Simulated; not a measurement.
## Decaying states in the gap of HfZrN2Cl2

A new crystal, HfZrN2Cl2: structure, gap and complex bands. It is built by putting Zr for part of the Hf in the HfNCl structure of space group R-3m, with the volume rescaled by atomic radii. The parent structure comes from the Materials Project.

Program: an electronic-structure code. Level of theory: PBE DFT, plane waves, PAW files, in the first sound run; inputs show where later runs differ. Results are calculated unless marked as measured.

This is a report of a sequence of runs, with most program output left out.

The structure was built from a prototype and need not be the compound's stable phase.

### 1. The structure

The structure is trigonal, space group R3m (No. 160). Conventional cell: a = 3.565 Å, b = 3.565 Å, c = 28.569 Å, α = 90.00°, β = 90.00°, γ = 120.00°. Nearest to Zr lie 4 N at 2.11 to 2.15 Å and 3 Cl at 2.74 Å. Nearest to Hf lie 4 N at 2.11 to 2.15 Å and 3 Cl at 2.74 Å. N has 3 Hf at 2.11 Å and 1 Zr at 2.15 Å nearest. N has 3 Zr at 2.11 Å and 1 Hf at 2.15 Å nearest. Cl has 3 Zr at 2.74 Å nearest. Cl has 3 Hf at 2.74 Å nearest. It derives from HfNCl. Zr for part of the Hf in the HfNCl structure of space group R-3m. Farther neighbours and most contacts between anions are not listed.

Coordinates:

```cif
data_structure
_symmetry_space_group_name_H-M 'R3m:H'
_symmetry_Int_Tables_number 160
_cell_length_a 3.5646
_cell_length_b 3.5646
_cell_length_c 28.5695
_cell_angle_alpha 90.000
_cell_angle_beta 90.000
_cell_angle_gamma 120.000
_cell_volume 314.38
loop_
_atom_site_label
_atom_site_type_symbol
_atom_site_symmetry_multiplicity
_atom_site_Wyckoff_symbol
_atom_site_fract_x
_atom_site_fract_y
_atom_site_fract_z
_atom_site_occupancy
Zr1 Zr 3 a 0.00000 0.00000 0.12124 1
Hf1 Hf 3 a 0.66667 0.33333 0.21210 1
N1 N 3 a 0.00000 0.00000 0.19656 1
N2 N 3 a 0.66667 0.33333 0.13677 1
Cl1 Cl 3 a 0.33333 0.66667 0.05807 1
Cl2 Cl 3 a 0.33333 0.66667 0.27527 1
```

### 2. Cell and atoms at rest

The substituted atoms don't fit the parent's cell, so cell and atoms relax together. A small smearing keeps the run stable in case the gap closes on the way.

The input, input.yaml:

```yaml
crystal:
  lattice:
    - [1.7822934483, 1.0290076021, 9.5231578063]
    - [-1.7822934483, 1.0290076021, 9.5231578063]
    - [0.0, -2.0580152043, 9.5231578063]
  atoms:
    - { symbol: Zr, position: [0.87876347, 0.87876347, 0.87876347] }
    - { symbol: Hf, position: [0.12123653, 0.12123653, 0.12123653] }
    - { symbol: "N", position: [0.80344154, 0.80344154, 0.80344154] }
    - { symbol: "N", position: [0.19655846, 0.19655846, 0.19655846] }
    - { symbol: Cl, position: [0.60859855, 0.60859855, 0.60859855] }
    - { symbol: Cl, position: [0.39140145, 0.39140145, 0.39140145] }
kpoints:
  mp_grid: { grid: [8, 8, 8] }
scf:
  occupations: { method: gaussian, width: 0.03 }
hamiltonian:
  xc: pbe
output:
  forces: true
  stress: true
relax:
  f_tol: 0.02
  max_steps: 60
  cell: {}
```

The run is started by

```
$ dft run input.yaml --threads 2 --pin off --max-ram 4096MiB --backend cpu --events-out ev --progress --plain --runs-dir out
```

It took 1.7 min on 2 threads of Intel Xeon Platinum 8559C (Emerald Rapids), shared host; peak memory 0.61 GiB; 3.3 min of CPU time.

Step by step:

```csv
step,energy less that of the first step (eV),largest force component (eV/Å),pressure (GPa),volume (Å³)
1,0.0000,0.5344,4.80,104.79
2,-0.0497,0.1891,-1.10,110.82
3,-0.0552,0.0783,-0.04,111.06
4,-0.0555,0.0182,0.07,111.29
5,-0.0552,0.0243,0.05,111.65
6,-0.0551,0.0066,0.01,111.80
7*,-0.0674,0.0078,0.16,111.80
8,-0.0669,0.0110,0.06,113.40
9,-0.0661,0.0101,0.01,114.21
10,-0.0660,0.0027,0.01,114.30
11*,-0.0696,0.0022,0.03,114.30
12,-0.0691,0.0051,0.01,114.85
13,-0.0683,0.0171,0.05,115.57
14,-0.0683,0.0023,0.00,115.58
15*,-0.0700,0.0024,0.00,115.58
```

Relaxation steps marked * repeat the geometry before them on a plane-wave basis chosen anew for their cell, so energy and pressure can jump there.

Forces are held to the 6 operations that the run works with; a distortion that breaks them can't arise in this run.

| conventional cell, symmetrised | before | after | change |
| --- | --- | --- | --- |
| a (Å) | 3.565 | 3.614 | +1.4 % |
| b (Å) | 3.565 | 3.614 | +1.4 % |
| c (Å) | 28.569 | 30.661 | +7.3 % |
| volume (Å³/atom) | 17.47 | 19.26 | +10.3 % |

The atoms that moved most (Å, as changes of fractional coordinates times the final cell):

| atom | dx | dy | dz | length |
| --- | --- | --- | --- | --- |
| Cl6 | 0.000 | 0.000 | 0.214 | 0.214 |
| Cl5 | 0.000 | 0.000 | -0.204 | 0.204 |
| Hf2 | 0.000 | 0.000 | 0.090 | 0.090 |
| Zr1 | 0.000 | 0.000 | -0.083 | 0.083 |
| N4 | 0.000 | 0.000 | -0.063 | 0.063 |
| N3 | 0.000 | 0.000 | 0.046 | 0.046 |

Final coordinates:

```xyz
6
Lattice="1.8069 1.0432 10.2202 -1.8069 1.0432 10.2202 0.0000 -2.0864 10.2202" Properties=species:S:1:pos:R:3 pbc="T T T"
Zr    0.0000    0.0000   26.8608
Hf    0.0000    0.0000    3.8067
N     0.0000    0.0000   24.6804
N     0.0000    0.0000    5.9634
Cl    0.0000    0.0000   18.4561
Cl    0.0000    0.0000   12.2142
```

Numbers from this step:

* free energy: -22843.1433 eV
* Fermi energy: 8.778 eV
* pressure: 4.03e-4 GPa

The largest force component on a free atom ends at 0.0024 eV/Å.

### 3. The bulk crystal and its band edges

The energy window and the wavevectors of the next steps follow from the band edges, so these are searched first, off the mesh as well.

The input, input.yaml:

```yaml
crystal:
  lattice:
    - [1.8068593248, 1.0431907175, 10.2201847368]
    - [-1.8068593248, 1.0431907175, 10.2201847368]
    - [0.0, -2.0863814351, 10.2201847368]
  atoms:
    - { symbol: Zr, position: [0.8760706854, 0.8760706854, 0.8760706854] }
    - { symbol: Hf, position: [0.1241563022, 0.1241563022, 0.1241563022] }
    - { symbol: "N", position: [0.8049567488, 0.8049567488, 0.8049567488] }
    - { symbol: "N", position: [0.1944966096, 0.1944966096, 0.1944966096] }
    - { symbol: Cl, position: [0.6019504422, 0.6019504422, 0.6019504422] }
    - { symbol: Cl, position: [0.3983692118, 0.3983692118, 0.3983692118] }
kpoints:
  mp_grid: { grid: [8, 8, 8] }
  band_path: { path: [VBM, CBM], npoints: 30 }
scf:
  occupations: { method: fixed }
hamiltonian:
  xc: pbe
output:
  eigenvalues: true
  write_potential: true
  write_density: true
  volumetric_format: npy
  elf: true
```

Run time: 30 s. Hardware: 2 threads; peak memory 0.57 GiB.

Numbers from this step:

| Property | Result |
| --- | --- |
| Fermi energy | 7.704 eV |
| gap on the k-mesh | 2.149 eV |
| gap on path | 2.029 eV, by band count; negative where bands overlap |
| direct gap on path | 2.261 eV |
| edge places on path | 0, 1.156 1/A along the path |

Electronic bands along the path, in eV, zero at the Fermi level (highest filled level under fixed occupations); v1 is the highest filled band, c1 the lowest empty one:

```
  point     v4     v3     v2     v1    c1    c2    c3    c4
    VBM  -1.37  -1.32  -1.32   0.00  3.03  3.03  3.73  4.24
halfway  -1.77  -1.60  -1.45  -0.51  3.21  3.76  4.36  4.58
    CBM  -2.09  -1.42  -1.36  -0.23  2.03  3.26  4.60  5.19
```

ELF in the ac plane of the cell as run, not the conventional one, at fractional y = 0.124, with atoms of Hf within 0.2 Å of it. It is the smooth field of the valence electrons, not physical close to the nuclei.

Ten even steps from '0' (0.00) to '9' (0.85), each cell a mean:
```
00001379962256532101211000000
00011124774113433321122100000
00012221245311222354213321000
00002354212222221146632232100
00001356642112343115774223210
00000146886311256421488522321
00000025789852136752147852122
10000002589996214776313675211
10000000268999732477631245411
00000000025899984236763113321
10000000002589998522565311232
21000000000158999962134422233
65310000000014799996211222246
88752000110000379999721121125
69997410111000026899972123212
26989851001110001578996214552
43687896200110000136888622687
97468668730000000002567741279
99856855873100000000135553137
89996586688410000000001333213
38999657889841000000000011110
03799974689973000000000000000
00269997358996200000000000000
00015899734787410011100000000
```
Columns run along a (10.4 Å), rows up along c (10.4 Å). Atoms in or near the plane, at fractional coordinates: Hf at (0.12, 0.12).

Electrostatic potential energy in the ac plane of the cell as run, not the conventional one, at fractional y = 0.124, with atoms of Hf within 0.2 Å of it. With pseudopotentials it is smooth inside the atoms' cores, unlike the true potential.

Values in eV, 13 rows by 16 columns, each cell a mean:
```
 14  13   7 -10 -27 -17   4   8   2  -2   4  10  13  14  14  14
 14  14  13  10   1 -11  -5   6   8  -2 -11  -2   9  12  14  14
 14  14  14  13  11   7   2   4   8   8  -4 -19  -8   7  12  14
 14  14  14  14  12   9   8   8   8  10   9  -2 -19 -10   5  12
 11  13  14  14  14  12   7   6  10  10  10   9   2 -11  -7   5
  7  11  13  14  14  14  12   4   3   9  10   9   9   6  -1  -1
  4   9  12  13  14  14  14  12   5   2   8   8   6   7   8   5
  3   0   9  12  13  14  14  14  13   9   6   8   5  -2   0   7
  1 -11 -18   5  12  13  14  14  14  14  12   9   9   1 -16 -15
-27  -8 -16 -28  -1  12  13  13  14  14  14  13  12   9  -3 -27
-28 -28 -15 -13 -29  -5  11  12  13  14  14  14  14  13  10  -4
 -1 -24 -28 -20  -6 -19  -1   9  11  13  14  14  14  14  13  11
 12   3 -20 -31 -22   2   2   4   5   8  12  13  14  14  14  14
```
Columns run along a (10.4 Å; values clipped at the 3rd and 97th percentile), rows up along c (10.4 Å). Atoms in or near the plane, at fractional coordinates: Hf at (0.12, 0.12).

Valence density in the ac plane of the cell as run, not the conventional one, at fractional y = 0.124, with atoms of Hf within 0.2 Å of it. It is the smooth field of the valence electrons, not physical close to the nuclei.

Ten steps, logarithmic in the rise over the least value, from '0' (0 e/Å³) to '9' (30 e/Å³), each cell a mean:
```
00000257752112221100000000000
00000014554211112211000000000
00000001234311111222100000000
00000000112221111123321000000
00000000111111111012332100000
00000000111111111101233210000
00000000011110111111123321000
00000000011221101111112332100
00000000001122110111111123210
00000000000122211011111012221
10000000000012222101111111121
11000000000001122210011111112
22100000000000012221101111112
23210000000000001222111121111
23332100000000000112111123211
12344210000000000001111113443
42245431000000000000111112466
76324554200000000000000101257
88743455421000000000000000126
69985335542100000000000000002
26999633444210000000000000000
02689963234321000000000000000
00158986323332100000000000000
00014788621222210000000000000
```
Columns run along a (10.4 Å), rows up along c (10.4 Å). Atoms in or near the plane, at fractional coordinates: Hf at (0.12, 0.12).

The searched edges give 2.03 eV, under the 2.15 eV of the mesh, which misses an edge.

### 4. Complex bands

This step: PBE DFT, plane waves, PAW files; complex bands by layer matching along the plane's normal.

The same crystal is laid in a cell whose first two vectors span the (101) plane (indices of the standard conventional cell, whose axes can be ordered otherwise than in the bulk input). At fixed energy and wavevector in the plane the solver finds all kz, real and complex. A few wavevectors are listed, (0, 0) and (0.0781, 0.3307) in units of the plane's reciprocal vectors; the slowest state needn't be among them.

The input, input.yaml:

```yaml
crystal:
  lattice:
    - [10.430971362, 0.0, 0.0]
    - [0.625970584, 3.559090236, 0.0]
    - [0.625970584, 1.724497459, 3.113395545]
  atoms:
    - { symbol: Zr, position: [0.6282120562, 0.1239293146, 0.1239293146] }
    - { symbol: Hf, position: [0.3724689066, 0.8758436978, 0.8758436978] }
    - { symbol: "N", position: [0.4148702464, 0.1950432512, 0.1950432512] }
    - { symbol: "N", position: [0.5834898288, 0.8055033904, 0.8055033904] }
    - { symbol: Cl, position: [0.8058513266, 0.3980495578, 0.3980495578] }
    - { symbol: Cl, position: [0.1951076354, 0.6016307882, 0.6016307882] }
kpoints:
  mp_grid: { grid: [8, 8, 8] }
scf:
  occupations: { method: fixed }
hamiltonian:
  xc: pbe
output:
  eigenvalues: true
  transmission:
    leads: [[0, 0]]
    kpoints: [[0.0, 0.0], [0.0781, 0.3307]]
    e_range: [-1.0, 3.03]
    de: 0.08
```

Run time: 62 s. Hardware: 2 threads; peak memory 1.1 GiB; 1.7 min of CPU time.

This step gave:

* level to which the leads are filled: 1.075 eV from the Fermi level
* decay constant at the filling level, zone centre: 0.3755 Å⁻¹
* decay constant at the filling level, slowest listed point: 0.3755 Å⁻¹

K parallel (0, 0); values up to 1.5 1/Å, a degenerate pair printed once or twice; energies at which all values exceed this have no row. Im kz of the slowest decaying states against energy, zero at the highest filled level on the SCF mesh:

```csv
energy (eV),decay 1 (Å⁻¹),decay 2 (Å⁻¹),decay 3 (Å⁻¹),decay 4 (Å⁻¹)
-1.0000,0.189,0.292,0.337,0.365
-0.7600,0.0315,0.214,0.259,0.263
-0.5200,0.191,0.234,0.305,0.354
-0.2800,0.241,0.255,0.340,0.412
-0.0400,0.215,0.297,0.369,0.438
0.2800,0.280,0.337,0.400,0.454
0.5200,0.328,0.358,0.417,0.456
0.7600,0.356,0.375,0.428,0.444
1.0000,0.372,0.388,0.427,0.433
1.2400,0.381,0.398,0.410,0.431
1.4800,0.387,0.392,0.404,0.422
1.7200,0.372,0.392,0.404,0.409
1.9600,0.350,0.372,0.399,0.410
2.2800,0.317,0.329,0.400,0.409
2.5200,0.287,0.291,0.398,0.406
2.7600,0.233,0.251,0.334,0.376
3.0000,0.0868,0.117,0.205,0.315
```

K parallel (0.0781, 0.3307); values up to 1.5 1/Å, a degenerate pair printed once or twice; energies at which all values exceed this have no row. Im kz of the slowest decaying states against energy, zero at the highest filled level on the SCF mesh:

```
energy (eV)  decay 1 (Å⁻¹)  decay 2 (Å⁻¹)  decay 3 (Å⁻¹)  decay 4 (Å⁻¹)
    -1.0000          0.252          0.263          0.401          0.423
    -0.7600          0.131          0.136          0.250          0.261
    -0.5200          0.284          0.303          0.451          0.456
    -0.2800          0.331          0.362          0.378          0.460
    -0.0400          0.250          0.404          0.419          0.428
     0.2800          0.406          0.408          0.437          0.453
     0.5200          0.424          0.426          0.454          0.463
     0.7600          0.434          0.434          0.458          0.465
     1.0000          0.429          0.437          0.458          0.466
     1.2400          0.402          0.441          0.461          0.467
     1.4800          0.317          0.463          0.467          0.475
     1.7200          0.229          0.463          0.464          0.471
     1.9600          0.106          0.455          0.462          0.464
     2.2800          0.419          0.449          0.462          0.467
     2.5200          0.351          0.409          0.432          0.450
     2.7600          0.285          0.339          0.410          0.426
     3.0000          0.206          0.239          0.380          0.394
```

At the listed wavevectors the last open channel is at -0.04 eV and the next at +2.04 eV on the grid. At +1.08 eV, the grid energy nearest the filling level (the middle of the gap on the SCF mesh), the slowest state at the listed wavevectors decays with κ = 0.376 Å⁻¹, its amplitude falling by e over 2.7 Å. Through 1 nm of this crystal that state's transmission falls by exp(−2 × 0.376 Å⁻¹ × 10 Å) = 5.5e-4.

### 5. Decay over the two-dimensional zone

The listed points could miss the slowest state, so one energy near mid-gap is solved on a mesh of 4×14.

input.yaml: that of step 4 with these lines changed.

```diff
@@ -20,6 +20,2 @@
   eigenvalues: true
-  transmission:
-    leads: [[0, 0]]
-    kpoints: [[0.0, 0.0], [0.0781, 0.3307]]
-    e_range: [-1.0, 3.03]
-    de: 0.08
+  transmission: { leads: [[0, 0]], kmesh: [4, 14], e_range: [1.01, 1.02], de: 0.05 }
```

The job ended after 44 s (2 threads; peak memory 1.1 GiB; 85 s of CPU time).

This step gave:

- least decay constant on the mesh: 0.3688 Å⁻¹

Slowest decay constant (1/Å; 0 where a channel is open) over k1 and k2. At 1.0100 eV from the Fermi level.

Values, 14 rows by 4 columns:
```
0.484 0.486 0.485 0.493
0.455 0.474 0.447 0.448
0.417 0.424 0.407 0.408
0.411 0.406 0.402 0.401
0.399 0.398 0.407 0.401
0.377 0.373 0.377 0.372
0.375 0.369 0.372 0.369
0.377 0.372 0.377 0.373
0.399 0.401 0.407 0.398
0.411 0.401 0.402 0.406
0.417 0.408 0.407 0.424
0.455 0.448 0.447 0.474
0.484 0.493 0.485 0.486
0.508 0.508 0.508 0.508
```
Columns: k1 (b1) from -0.5 to 0.25; rows upwards: k2 (b2) from -0.5 to 0.429.

The least value on the mesh is 0.369 Å⁻¹ at +1.01 eV. At that energy the listed points give about 0.372 Å⁻¹ by interpolation, so the mesh holds no clearly slower state.

(Continued in part 2 of 2.)

[Logs are printed without paths, hosts, clocks, repeated set-up lines and the standing remarks that a program may print on its own settings, such as how far it seeks lower states.]

[Hosts, paths, dates, database ids (printed as entryN), source tags and the programs' standing remarks are cut or masked in the printed files.]

[New means built here by substitution; the compound itself may be known and measured.]
